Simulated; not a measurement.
# The gap of AlGaP2 (zincblende [001] superlattice): a ladder of methods and an error budget, part 2 of 2

Wanted: the gap of AlGaP2 (zincblende [001] superlattice) by functionals, hybrids and G0W0, carried to the basis limit, with what remains uncertain.

Density functionals, hybrids, G0W0, plane waves, PAW. Known limits of the many-body steps: not at the basis limit; no spin-orbit coupling; coarse k mesh.

So far. Step 4 (HSE06): The gap stands +0.82 eV against LDA, and the conduction bottom moves to Γ. Step 5 (G0W0, 4×4×2 mesh, 179 empty bands, screening to 48 eV): The gap on the mesh goes from 1.31 eV to 1.76 eV, a correction of +0.45 eV, though a band edge has moved to another state.

## Step 6: G0W0, 4×4×2 mesh, 710 empty bands, screening to 120 eV

Level of this step: G0W0 on LDA, plane waves, PAW.

Bands and screening cutoff are moved together, since each hides the error of the other.

input.yaml reads:

```yaml
crystal:
  lattice:
    - [3.8303724008, 0.0, 0.0]
    - [0.0, 3.8303724008, 0.0]
    - [0.0, 0.0, 16.2185947148]
  atoms:
    - { symbol: Ga, position: [0.0, 0.0, 0.042932529] }
    - { symbol: P, position: [0.5, 0.0, 0.1256594997] }
    - { symbol: Ga, position: [0.5, 0.5, 0.2083142228] }
    - { symbol: P, position: [0.0, 0.5, 0.2909689459] }
    - { symbol: Ga, position: [0.0, 0.0, 0.3736959166] }
    - { symbol: P, position: [0.5, 0.0, 0.4567228948] }
    - { symbol: Al, position: [0.5, 0.5, 0.5403833102] }
    - { symbol: P, position: [0.0, 0.5, 0.6243133087] }
    - { symbol: Al, position: [0.0, 0.0, 0.7083142228] }
    - { symbol: P, position: [0.5, 0.0, 0.7923151369] }
    - { symbol: Al, position: [0.5, 0.5, 0.8762451354] }
    - { symbol: P, position: [0.0, 0.5, 0.9599055508] }
kpoints:
  mp_grid: { grid: [4, 4, 2] }
hamiltonian:
  xc: lda
scf:
  occupations: { method: fixed }
gw:
  n_empty_bands: 710
  ecut_chi: 120.0
  qp_bands: [v4, c4]
  qp_kpoints: band_edges
  screening: { model: contour_deformation }
```

The run is started by

```
$ dft run input.yaml --threads 3 --pin off --max-ram 92160MiB --backend cuda --events-out ev --progress --plain --runs-dir out --devices 1 --max-vram 13GiB  # rebuilt from the run's record
```

Numbers of over 12 decimals in the logs are rounded to 6 here.

The program printed:

```text
GPUs: using 1 of 1 available (devices: 1).
[...]
GPU FFT provider: cuFFT
GPU libraries: cuBLAS 13.8.2, cuFFT 12.4.0, cuSOLVER 12.3.4
Crystal: 12 atoms, lattice volume = 237.955 Å³
Basis set: ecut = 420 eV, 4647 PW (Γ)
Bands: 51, of which v1, the nominal top of the filled ones, is band 39 counted from 1 (38 counted from 0)
Symmetry: 8 space group operations
[...]
k-points: 12 of 32
[...]
GPU buffer pool allocated for 87480 grid points (all kernels)
[...]
SCF iter   1: F=—  HF=-17021.174341 eV  |F-HF|=—  |Δ(HF+E_count)|=         —  Δρ=5.33e-3  dr2=6.49e-2  ethr=1.77e-3  ⟨swp⟩=6.4  Hψ=2353  notcnv=0  defer=111
[...]
SCF iter   8: F=-17021.157969 eV  HF=-17021.157969 eV  |F-HF|=6.98e-9  |Δ(HF+E_count)|=   2.13e-8  Δρ=1.39e-6  dr2=9.85e-9  ethr=1.28e-10  ⟨swp⟩=15.7  Hψ=3118  notcnv=0
SCF 1 converged in 8 iterations: F = -17021.157969 eV  dr2 = 9.85e-9
[...]
G₀W₀ screening: q 1/12
[... further progress lines ...]
SCF converged after 8 iterations
Free energy (F): -17021.157969 eV
[...]
Internal energy: -17021.157969 eV  (E = F + TS)
E sigma→0 (E₀):  -17021.157969 eV
Fermi energy:    6.155881 eV
[...]
--- Band table (eV; the first three rows and the last of 12) ---
  k-point 0: bands = [... 35 lower, 5.2143, 6.1413, 6.1559, 6.1559, 7.4808, 7.8446, 7.9726, 8.1533, ... 8 higher]
  k-point 1: bands = [... 35 lower, 5.6827, 5.6827, 5.9868, 5.9868, 7.4651, 7.7849, 8.1958, 8.2464, ... 8 higher]
  k-point 2: bands = [... 35 lower, 5.3246, 5.4663, 5.4863, 5.9358, 8.2380, 8.6143, 8.7085, 8.8228, ... 8 higher]
  k-point 11: bands = [... 35 lower, 3.3822, 3.4299, 3.4451, 3.4451, 7.8915, 7.8915, 8.2650, 8.2650, ... 8 higher]
[...]
0    36      5.2143   -16.1929     1.6189   -14.1190  0.7576     4.7566     4.7592  root
     0    37      6.1413   -16.4217     1.0721   -14.9577  0.7666     5.7480     5.7494  root
     0    38      6.1559   -16.8057     1.2954   -15.0906  0.7645     5.7344     5.7361  root
     0    39      6.1559   -16.8057     1.2954   -15.0906  0.7645     5.7344     5.7361  root
     0    40      7.4808    -5.8472    -3.8512    -9.9763  0.7886     7.7595     7.7587  root
     0    41      7.8446    -7.2120    -3.9675   -11.5566  0.7862     8.2231     8.2217  root
     0    42      7.9726    -7.1205    -3.9384   -11.4137  0.7877     8.3287     8.3274  root
     0    43      8.1533    -6.8761    -3.9942   -11.2739  0.7844     8.5587     8.5569  root
     1    36      5.6827   -16.0913     1.4508   -14.1808  0.7604     5.2208     5.2231  root
     1    37      5.6827   -16.0913     1.4508   -14.1808  0.7604     5.2208     5.2231  root
     1    38      5.9868   -16.8051     1.3277   -15.0691  0.7642     5.5768     5.5785  root
     1    39      5.9868   -16.8051     1.3277   -15.0691  0.7642     5.5768     5.5785  root
     1    40      7.4651    -5.9797    -3.8638   -10.1498  0.7878     7.7723     7.7714  root
     1    41      7.7849    -6.8111    -3.8815   -10.9959  0.7901     8.0891     8.0881  root
     1    42      8.1958    -7.2389    -4.0734   -11.7020  0.7839     8.5872     8.5855  root
     1    43      8.2464    -6.8158    -4.0711   -11.2840  0.7829     8.6452     8.6435  root
     2    36      5.3246   -16.3693     1.6083   -14.3057  0.7582     4.8668     4.8693  root
     2    37      5.4663   -16.1850     1.3258   -14.4407  0.7623     5.0460     5.0478  root
     2    38      5.4863   -16.2426     1.3086   -14.5232  0.7628     5.0738     5.0755  root
     2    39      5.9358   -16.8027     1.3940   -14.9827  0.7629     5.5080     5.5098  root
     2    40      8.2380    -6.4518    -4.0456   -10.8500  0.7849     8.5919     8.5906  root
     2    41      8.6143    -8.4299    -4.1235   -13.0300  0.7803     9.0934     9.0909  root
     2    42      8.7085    -8.9432    -4.1378   -13.6001  0.7788     9.2305     9.2275  root
     2    43      8.8228    -6.9786    -4.1839   -11.5641  0.7797     9.2263     9.2243  root
[...]
11    36      3.3822   -15.5315     2.1194   -12.9439  0.7399     2.9097     2.9141  root
    11    37      3.4299   -15.6309     2.2628   -12.8215  0.7358     2.8772     2.8832  root
    11    38      3.4451   -15.3745     2.1481   -12.7037  0.7386     2.9171     2.9224  root
    11    39      3.4451   -15.3745     2.1481   -12.7037  0.7386     2.9171     2.9224  root
    11    40      7.8915    -6.0017    -3.8127   -10.0822  0.7865     8.1600     8.1592  root
    11    41      7.8915    -6.0017    -3.8127   -10.0822  0.7865     8.1600     8.1592  root
    11    42      8.2650    -6.9745    -3.8450   -11.0848  0.7890     8.5310     8.5303  root
    11    43      8.2650    -6.9745    -3.8450   -11.0848  0.7890     8.5310     8.5303  root
```

Elapsed: 56 s, on 1 × NVIDIA H100 80GB HBM3 (shared by 6 runs) with 3 threads of AMD EPYC 7R13 (Zen 3), shared host; peak memory 2.9 GiB; 90 s of CPU time.

This step gave:

| Item | Value |
| --- | --- |
| bands summed | 749 |
| RPA ε∞ on this mesh (eigenvalues) | 9.138, 11.56, 11.56 |
| plane waves in the screening matrix | 713 |
| q-points in the mesh | 32 |
| G0W0 gap on the mesh | 2.009 eV |
| k of the valence top | 0, 0, 0 |
| k of the conduction bottom | 0, 0, 0 |
| starting gap on the mesh | 1.309 eV |
| Z at the valence top | 0.7666 |
| Z at the conduction bottom | 0.7886 |
| least direct G0W0 gap on the computed points | 2.009 eV |

Against the run with 4×4×2 mesh, 179 empty bands, screening to 48 eV, the gap moves by +0.25 eV.

Limits: finite bands, cutoff and mesh; no spin-orbit coupling; coarse k mesh. v1 is the top filled band, c1 the lowest empty one. Levels before and after the correction, in eV, zero at the valence-band top of each column:

```
           conduction bottom  valence top
Kohn-Sham               1.31         0.00
     G0W0               2.01         0.00
```

```
             level  occupation  energy (eV)
Kohn-Sham     Γ v4           2       -0.942
Kohn-Sham     Γ v3           2       -0.015
Kohn-Sham  Γ v2-v1           2        0.000
Kohn-Sham     Γ c1           0        1.325
Kohn-Sham     Γ c2           0        1.689
Kohn-Sham     Γ c3           0        1.817
Kohn-Sham     Γ c4           0        1.997
     G0W0     Γ v4           2       -0.990
     G0W0     Γ v3           2        0.000
     G0W0  Γ v2-v1           2       -0.013
     G0W0     Γ c1           0        2.009
     G0W0     Γ c2           0        2.472
     G0W0     Γ c3           0        2.578
     G0W0     Γ c4           0        2.808
```

How the two edges are built up, in eV (the quasiparticle level is the starting level plus Σx plus Σc less Vxc):

```
      run               edge  start      Σx     Σc     Vxc     Z    QP
218 bands        valence top   6.14  -16.42   1.56  -14.96  0.77  6.24
218 bands  conduction bottom   7.48   -5.85  -3.61   -9.98  0.79  8.00
749 bands        valence top   6.14  -16.42   1.07  -14.96  0.77  5.75
749 bands  conduction bottom   7.48   -5.85  -3.85   -9.98  0.79  7.76
```

 Where G0W0 reorders the edges (218 bands and 749 bands), the two states listed lie further apart at the start than the starting gap.

## Step 7: The ladder

Times are wall times on 1 × NVIDIA H100 80GB HBM3 (shared by 6 runs) with 3 threads of AMD EPYC 7R13 (Zen 3), shared host, good to a factor of about two. G0W0 rows are gaps on the mesh, lowered by the amount that the mesh misses the start's edges, a rough step that assumes the same correction there.

```
                     level  gap (eV)  least direct gap (eV)   time
                       LDA      1.32                   1.34  8.3 s
                   LDA+SOC      1.30                   1.32   12 s
                     HSE06      2.14                   2.14   39 s
G0W0@LDA (179 empty bands)      1.76                      -   30 s
G0W0@LDA (710 empty bands)      2.01                      -   56 s
```

## Step 8: Adding up the best estimate

```
                                                                   term      eV  running total (eV)
                                             G0W0 on the mesh, top rung   2.009               2.009
to the limit, by a line in one over the bands through the two top rungs  +0.103               2.113
                                            spin-orbit change, from LDA  −0.025               2.087
```

## Step 9: Results

| Item | Value |
| --- | --- |
| LDA gap | 1.32 eV, indirect (only 16 meV under the direct gap) |
| HSE06 | 2.14 eV |
| G0W0, top rung on the mesh | 2.01 eV |
| best estimate, G0W0@LDA with spin-orbit change | 2.09 eV |
| GW settings of the top rung | 4×4×2 mesh, 710 empty bands, screening to 120 eV |
| known limits | one-shot GW, static lattice; one k mesh, untested; coarse k mesh |

In words: The best estimate for G0W0@LDA is 2.09 eV, indirect (only 16 meV under the direct gap) by LDA+SOC, against 1.30 eV at the start (both with spin-orbit coupling). The limit rests on the two highest rungs, unchecked by another pair. Among the functionals HSE06 comes nearest: +0.03 eV from the estimate without its spin-orbit term (2.11 eV). G0W0 reorders the edges: the states that bound its gap lie 1.34 eV apart at the start, not 1.31 eV. All runs took 2.4 min, 59 % of it in G0W0. The 4×4×2 mesh is coarse for this cell (its supercell is 15 Å along the shortest edge). The RPA ε∞ on it, from the LDA start, is 9.14 and 11.56; such meshes misread the long-range screening, most where the gap is narrow.

[Paths, hosts, dates, memory and timing lines, banners, echoed tables and standing remarks are left out of the program output.]

[Logs are printed without paths, hosts, clocks, repeated set-up lines and the standing remarks that a program may print on its own settings, such as how far it seeks lower states.]

[Runs of the session that timed out or met a known fault of the program may be left out.]

[Cells called generated may have been cut or substituted from an entry of the Crystallography Open Database or the Materials Project.]

[Hosts, paths, dates, database ids (printed as entryN), source tags and the programs' standing remarks are cut or masked in the printed files.]
